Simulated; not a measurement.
Computed results, one entry a study.

```yaml
crystal:
  lattice:
    - [-1.588, 1.588, 4.708]
    - [1.588, -1.588, 4.708]
    - [1.588, 1.588, -4.708]
  atoms:
    - { symbol: Ga, position: [0.6934, 0.6934, 0.0] }
    - { symbol: Ga, position: [0.3066, 0.3066, 0.0] }
    - { symbol: Al, position: [0.0, 0.0, 0.0] }
kpoints:
  mp_grid: { grid: [12, 12, 12] }
scf:
  occupations: { method: fermi_dirac, width: 0.05 }
hamiltonian:
  xc: r2scan
  pseudopotentials: { kind: paw, paw: { folder: soft_1 } }
relax:
  f_tol: 0.015
  max_steps: 70
  cell: {}
output:
  forces: true
  stress: true
# title: AlGa2, from a guessed structure to a relaxed one
# method: DFT, r2SCAN, plane-wave PAW, files of the set soft_1, scalar-relativistic, no spin, cell and ions relaxed at zero pressure; PAW set soft_1
# program: unnamed code
# settings: cutoff 500 eV, 12×12×12 k-mesh, Fermi-Dirac occupations, smearing width 0.05 eV, PAW set soft 1
# cost: 1 run, 32 s in all on 4 threads of AMD EPYC 9R14 (Zen 4), shared host (the runs of this entry)
# space group, relaxed: I4/mmm
# conventional cell: a = 3.572, b = 3.572, c = 8.142 Å; α = 90.0°, β = 90.0°, γ = 90.0°
# volume per atom: 17.31 Å³ (guess 15.83)
```

[Logs are printed without paths, hosts, clocks, repeated set-up lines and the standing remarks that a program may print on its own settings, such as how far it seeks lower states.]

[Hosts, paths, dates, database ids (printed as entryN), source tags and the programs' standing remarks are cut or masked in the printed files.]
